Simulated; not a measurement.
# Simulated STM of Ni(111)-c(4x2)-Se, fcc site, part 3 of 4

Wanted: filled- and empty-state images of Ni(111)-c(4x2)-Se, fcc site.

Plane-wave DFT, PBE-D3(BJ), built-in PAW (the session's first sound run).

So far, work function, upper face (eV): step 2 (relaxation) 4.93.

## 3. Band densities for the images (continued)

Level of this step: plane-wave DFT, PBE-D3(BJ), built-in PAW; Tersoff-Hamann images.

Band density in the cb plane at fractional x = 0.250, with atoms of Ni and Se within 0.2 Å of it.

Values in Å⁻³, 6 rows by 16 columns, each cell a mean:
```
0.0 0.0 0.0 0.0 0.2 1.3 0.0 0.0 0.0 0.0 0.0 0.0 0.0 0.0 0.0 0.0
0.0 0.0 0.0 0.0 0.1 0.7 0.0 0.1 0.0 0.0 0.0 0.0 0.0 0.0 0.0 0.0
0.3 1.4 0.0 0.0 0.0 0.0 0.2 1.6 0.0 0.0 0.0 0.0 0.0 0.0 0.0 0.0
0.2 0.7 0.0 0.0 0.0 0.0 0.1 0.7 0.0 0.0 0.0 0.0 0.0 0.0 0.0 0.0
0.0 0.0 0.2 1.3 0.0 0.0 0.0 0.0 0.0 0.0 0.0 0.0 0.0 0.0 0.0 0.0
0.0 0.0 0.1 0.7 0.0 0.0 0.0 0.0 0.0 0.0 0.0 0.0 0.0 0.0 0.0 0.0
```
Columns run along c (16.0 Å, from fractional 0.30 to 0.93 of the cell), rows up along b (4.3 Å). Atoms in or near the plane, at fractional coordinates: Ni at (0.34, 0.50), Ni at (0.42, 0.17), Ni at (0.50, 0.83), Ni at (0.58, 0.51), Se at (0.65, 0.16).

By hand: a state at energy E under a flat barrier decays with κ = 0.512 √(barrier in eV) Å⁻¹. For the window at +0.2 V the mean barrier is 4.94 − (+0.10) = 4.84 eV, so κ = 1.13 Å⁻¹ for states at the zone centre; the fit gives 1.22 Å⁻¹. It is larger, as for states with momentum along the surface, which decay faster.

Over the biases and setpoints the corrugation runs from 0.44 to 1.2 Å.

## 4. Another functional: hamiltonian.xc = "lda"

This step: plane-wave DFT, LDA, built-in PAW; Tersoff-Hamann images, but for the change named below.

The geometry is kept and the functional is LDA; other changes against the main runs: but for the change named below files and no dispersion term, which doesn't act on the electrons.

input.yaml reads:

```yaml
crystal:
  lattice:
    - [4.9780317396, 0.0, 0.0]
    - [0.0, 4.3111019473, 0.0]
    - [0.0, 0.0, 25.1282413328]
  atoms:
    - { symbol: Ni, position: [0.0, 0.0, 0.3382648188], spin: 0.7 }
    - { symbol: Ni, position: [0.25, 0.5, 0.3382648188], spin: 0.7 }
    - { symbol: Ni, position: [0.5, 0.0, 0.3382648188], spin: 0.7 }
    - { symbol: Ni, position: [0.75, 0.5, 0.3382648188], spin: 0.7 }
    - { symbol: Ni, position: [0.0, 0.66666667, 0.4191408705], spin: 0.7 }
    - { symbol: Ni, position: [0.25, 0.16666667, 0.4191408705], spin: 0.7 }
    - { symbol: Ni, position: [0.5, 0.66666667, 0.4191408705], spin: 0.7 }
    - { symbol: Ni, position: [0.75, 0.16666667, 0.4191408705], spin: 0.7 }
    - { symbol: Ni, position: [0.0001899149, 0.334112889, 0.4986293681], spin: 0.7 }
    - { symbol: Ni, position: [0.25, 0.833381947, 0.4985734178], spin: 0.7 }
    - { symbol: Ni, position: [0.4998100851, 0.334112889, 0.4986293681], spin: 0.7 }
    - { symbol: Ni, position: [0.75, 0.8333487658, 0.4983323883], spin: 0.7 }
    - { symbol: Ni, position: [-0.0075277121, -0.0037448677, 0.5782638357], spin: 0.7 }
    - { symbol: Ni, position: [0.25, 0.5077100308, 0.5796499178], spin: 0.7 }
    - { symbol: Ni, position: [0.5075277121, -0.0037448677, 0.5782638357], spin: 0.7 }
    - { symbol: Ni, position: [0.75, 0.502946515, 0.5777666132], spin: 0.7 }
    - { symbol: Se, position: [0.25, 0.1565701064, 0.6475108985] }
magnetization:
  spin_polarized: true
kpoints:
  mp_grid: { grid: [12, 14, 1] }
hamiltonian:
  xc: lda
scf:
  occupations: { method: fermi_dirac, width: 0.05 }
  convergence: { dr2_threshold: 1.0e-09 }
  n_extra_bands: 33
efield:
  axis: 3
  dipole_correction: true
  ramp_position: 0.97
  ramp_width: 0.06
output:
  band_densities: [{ e_range: [-0.7, 0] }, { e_range: [0, 0.7] }]
  write_potential: true
  write_density: true
  volumetric_format: npy
```

Launch:

```
> dft run input.yaml --threads 8 --pin off --max-ram 12288MiB --backend cpu --events-out ev --progress --plain --runs-dir out
```

Numbers of over 12 decimals in the logs are rounded to 6 here.

The log of the run:

```text
[...]
Crystal: 17 atoms, lattice volume = 539.272 Å³
Basis set: ecut = 420 eV, 10473 PW (Γ)
Bands: 185, of which v1, the nominal top of the filled ones, is band 152 counted from 1 (151 counted from 0)
Symmetry: 2 space group operations
k-points: 56 of 168 (time reversal used)
[...]
Starting moments: Σ|m| = 11.2 μB on 16 of 17 sites
[...]
SCF iter   1: F=—  HF=-97737.610268 eV  |F-HF|=—  |Δ(HF+E_count)|=         —  Δρ=3.67e-2 (↑1.80e-2 ↓3.67e-2)  dr2=2.03e1  dr2_m=1.72e0  M=11.897 μB ∫|m|=12.533 μB  β_m=1.00  ethr=3.10e-3  p=-0.000 e·Å  D=-7.85e-7 V/Å  ΔV_dip=0.00 eV  dr2_dipole=1.37e0  V_vac-E_F(+/−)=7.37/7.37 eV  ⟨swp⟩=9.1  Hψ=101029  notcnv=0  defer=1266
[...]
SCF iter  25: F=-97752.198668 eV  HF=-97752.198668 eV  |F-HF|=1.60e-10  |Δ(HF+E_count)|=  4.22e-10  Δρ=8.39e-8 (↑2.39e-8 ↓8.39e-8)  dr2=1.39e-10  dr2_m=5.13e-12  M=9.984 μB ∫|m|=11.031 μB  ethr=1.00e-12  p=0.032 e·Å  D=1.08e-2 V/Å  ΔV_dip=-0.27 eV  dr2_dipole=1.66e-11  V_vac-E_F(+/−)=5.17/5.45 eV  ⟨swp⟩=2.2  Hψ=51602  notcnv=0
SCF 1 converged in 25 iterations: F = -97752.198668 eV  dr2 = 1.39e-10
[...]
SCF converged after 25 iterations
an eigenvalue changed by more than its tolerance at an iteration that met the thresholds in force, so the SCF went on 2 times, its first undamped step at iteration 21: the last check found none over its tolerance
Magnetization: 9.9837 μB (156.9918 up, 147.0082 down)
Absolute magnetization: 11.0369 μB (∫|ρ↑−ρ↓|, with the PAW one-centre terms)
[...]
Per-site moments (μB) at R_I (Å): [(0.682870, 1.026719), (0.722540, 1.026719), (0.682870, 1.026719), (0.671390, 1.026719), (0.696017, 1.012521), (0.716514, 1.014488), (0.696017, 1.012521), (0.710727, 1.012496), (0.677068, 1.013389), (0.625960, 1.014488), (0.677068, 1.013389), (0.582540, 1.009099), (0.497447, 0.936015), (0.460862, 0.940590), (0.497447, 0.936015), (0.722890, 1.008726), (0.056774, 0.936015)]
Free energy (F): -97752.198668 eV
[...]
Internal energy: -97751.945861 eV  (E = F + TS)
E sigma→0 (E₀):  -97752.072264 eV
Entropy (-TS):   -0.252807 eV (-14.871 meV/atom)
Fermi energy:    2.745948 eV
Dipole field:    D = 0.010802 V/Å  (p = 0.032191 e·Å, saw-weighted, corrected)
Work function:   Φ+ = 5.1749 eV   Φ− = 5.4463 eV
[...]
--- Band table (eV; the first three rows and the last of 112) ---
  k-point 0 ↑: bands = [... 148 lower, 2.1785, 2.2393, 2.2527, 2.2644, 2.3632, 2.3910, 2.4702, 2.6813, ... 29 higher]
  k-point 1 ↑: bands = [... 148 lower, 2.1871, 2.2412, 2.2564, 2.2587, 2.3419, 2.3694, 2.4287, 2.6821, ... 29 higher]
  k-point 2 ↑: bands = [... 148 lower, 2.1956, 2.1998, 2.2527, 2.2820, 2.3018, 2.3124, 2.4072, 2.6825, ... 29 higher]
  k-point 55 ↓: bands = [... 148 lower, 2.8134, 2.8256, 2.8435, 2.8651, 2.8998, 2.9357, 2.9732, 2.9888, ... 29 higher]
--- Band densities, each state counted as filled ---
  window                                       electrons  max residual (eV)  cut levels
  e_range: [-0.7, 0]               10.791667 + 15.327381             3.5e-6           0
  e_range: [0, 0.7]                 1.994048 + 10.976190             4.6e-4           0
```

Run time: 12 min. Hardware: 8 threads of Arm Neoverse V1, shared host; peak memory 8.6 GiB.

Numbers from this step:

```yaml
energy_at_zero_smearing: -97752.0723 eV
total_moment: 9.984 μB
work_function_upper_face: 5.175 eV
work_function_lower_face: 5.446 eV
dipole_along_the_normal: 0.03219 e·Å
decay_constant_at_minus_0p7_v: 1.321 Å⁻¹
decay_constant_at_plus_0p7_v: 1.235 Å⁻¹
step_between_the_vacuum_levels: -0.2714 eV
```

Tip height over the top atom over a1 and a2. Constant current at the density 2.662e-05 e/Å^3, sample bias -0.7 V.

Ten even steps from '_' (2.34 Å) to '@' (3.32 Å), each cell a mean:
```
####%%%%@@@@%%%%####++==--::::--==++
**##%%%%%%%%%%%%##**++==--::::--==++
**####%%%%%%%%####**++--::....::--++
++**############**++==--..____..--==
==++**########**++==--::..____..::--
==++************++==--::________::--
==++++********++++==--..________..--
==++++********++++==::..________..::
==++++********++++==--::________::--
==++************++==--::..____..::--
++****########****++==::........::==
++**####%%%%####**++==--::....::--==
**####%%%%%%%%####**++==::::::::==++
**##%%%%%%%%%%%%##**++==--::::--==++
##%%%%@@@@@@@@%%%%##**++--------++**
##%%@@@@@@@@@@@@%%##**++==----==++**
##%%@@@@@@@@@@@@%%##**++==----==++**
##%%@@@@@@@@@@@@%%##**++==----==++**
##%%@@@@@@@@@@@@%%##**++==----==++**
##%%@@@@@@@@@@@@%%##**++==----==++**
##%%@@@@@@@@@@@@%%##**++==----==++**
##%%%%@@@@@@@@%%%%##**++--------++**
```
Columns: a1 from 0 to 0.944; rows upwards: a2 from 0 to 0.967.

Tip height over the top atom over a1 and a2. Constant current at the density 3.002e-05 e/Å^3, sample bias -0.7 V, tip polarisation 0.4 along the up spin.

Ten even steps from '_' (2.34 Å) to '@' (3.30 Å), each cell a mean:
```
##%%%%@@@@@@@@%%%%##**==--::::--==**
**##%%%%%%%%%%%%##**++==--::::--==++
**####%%%%%%%%####**++--::....::--++
++**############**++==--::....::--==
++****########****++==::..____..::==
==++************++==--::..____..::--
==++++********++++==--..________..--
==++++********++++==--..________..--
==++************++==--::________::--
==++****####****++==--::..____..::--
++****########****++==--........--==
++**####%%%%####**++==--::....::--==
**####%%%%%%%%####**++==--::::--==++
**##%%%%%%%%%%%%##**++==--::::--==++
##%%%%@@@@@@@@%%%%##**++==----==++**
##%%@@@@@@@@@@@@%%##**++==----==++**
##%%@@@@@@@@@@@@%%##**++==----==++**
%%%%@@@@@@@@@@@@%%%%##++==----==++##
%%%%@@@@@@@@@@@@%%%%##++==----==++##
##%%@@@@@@@@@@@@%%##**++==----==++**
##%%@@@@@@@@@@@@%%##**++==----==++**
##%%@@@@@@@@@@@@%%##**++==----==++**
```
Columns: a1 from 0 to 0.944; rows upwards: a2 from 0 to 0.967.

Tip height over the top atom over a1 and a2. Constant current at the density 4.401e-05 e/Å^3, sample bias +0.7 V.

Ten even steps from '_' (2.19 Å) to '@' (3.33 Å), each cell a mean:
```
##%%%%@@@@@@@@%%%%##**++==----==++**
**##%%%%%%%%%%%%##**++==--::::--==++
**####%%%%%%%%####**++==::::::::==++
++**####%%%%####**++==--::....::--==
++****########****++==--..____..--==
==++****####****++==--::..____..::--
==++************++==--::________::--
==++************++==--::________::--
==++****####****++==--::..____..::--
++****########****++==::..____..::==
++**############**++==--::....::--==
**####%%%%%%%%####**++==::::::::==++
**##%%%%%%%%%%%%##**++==--::::--==++
##%%%%%%@@@@%%%%%%##**++--------++**
##%%%%@@@@@@@@%%%%##**++==----==++**
##%%@@@@@@@@@@@@%%##**++==----==++**
%%%%@@@@@@@@@@@@%%%%##**========**##
%%%%@@@@@@@@@@@@%%%%##**++====++**##
%%%%@@@@@@@@@@@@%%%%##**++====++**##
%%%%@@@@@@@@@@@@%%%%##**========**##
##%%@@@@@@@@@@@@%%##**++==----==++**
##%%@@@@@@@@@@@@%%##**++==----==++**
```
Columns: a1 from 0 to 0.944; rows upwards: a2 from 0 to 0.967.

Tip height over the top atom over a1 and a2. Constant current at the density 4.203e-05 e/Å^3, sample bias +0.7 V, tip polarisation 0.4 along the up spin.

Values in Å, 12 rows by 16 columns, each cell a mean:
```
3.02 3.12 3.19 3.23 3.24 3.22 3.18 3.11 2.99 2.86 2.70 2.56 2.50 2.57 2.71 2.87
2.92 3.02 3.10 3.14 3.15 3.14 3.09 3.01 2.89 2.75 2.58 2.43 2.37 2.44 2.60 2.76
2.80 2.91 2.98 3.03 3.04 3.03 2.98 2.90 2.77 2.62 2.44 2.28 2.22 2.29 2.46 2.63
2.71 2.83 2.91 2.96 2.97 2.95 2.90 2.82 2.68 2.53 2.35 2.19 2.13 2.20 2.36 2.54
2.72 2.84 2.92 2.96 2.98 2.96 2.91 2.83 2.70 2.54 2.36 2.21 2.15 2.22 2.38 2.56
2.82 2.93 3.00 3.05 3.06 3.04 3.00 2.92 2.79 2.64 2.47 2.32 2.27 2.34 2.49 2.66
2.94 3.04 3.11 3.16 3.17 3.15 3.11 3.03 2.92 2.78 2.62 2.47 2.42 2.48 2.63 2.79
3.03 3.13 3.20 3.24 3.25 3.24 3.20 3.12 3.01 2.88 2.72 2.59 2.53 2.60 2.74 2.89
3.10 3.20 3.26 3.30 3.32 3.30 3.26 3.19 3.08 2.95 2.80 2.67 2.62 2.68 2.82 2.96
3.13 3.23 3.29 3.33 3.34 3.33 3.29 3.22 3.11 2.98 2.84 2.71 2.65 2.72 2.85 3.00
3.13 3.22 3.29 3.33 3.34 3.33 3.28 3.21 3.10 2.98 2.83 2.70 2.65 2.71 2.84 2.99
3.09 3.19 3.26 3.29 3.31 3.29 3.25 3.18 3.07 2.94 2.79 2.65 2.60 2.66 2.80 2.95
```
Columns: a1 from 0 to 0.944; rows upwards: a2 from 0 to 0.967.

The work function comes to 5.17 eV, +0.23 eV from the first level.

[end of part 3 of 4]

[Logs are printed without paths, hosts, clocks, repeated set-up lines and the standing remarks that a program may print on its own settings, such as how far it seeks lower states.]

[Hosts, paths, dates, database ids (printed as entryN), source tags and the programs' standing remarks are cut or masked in the printed files.]
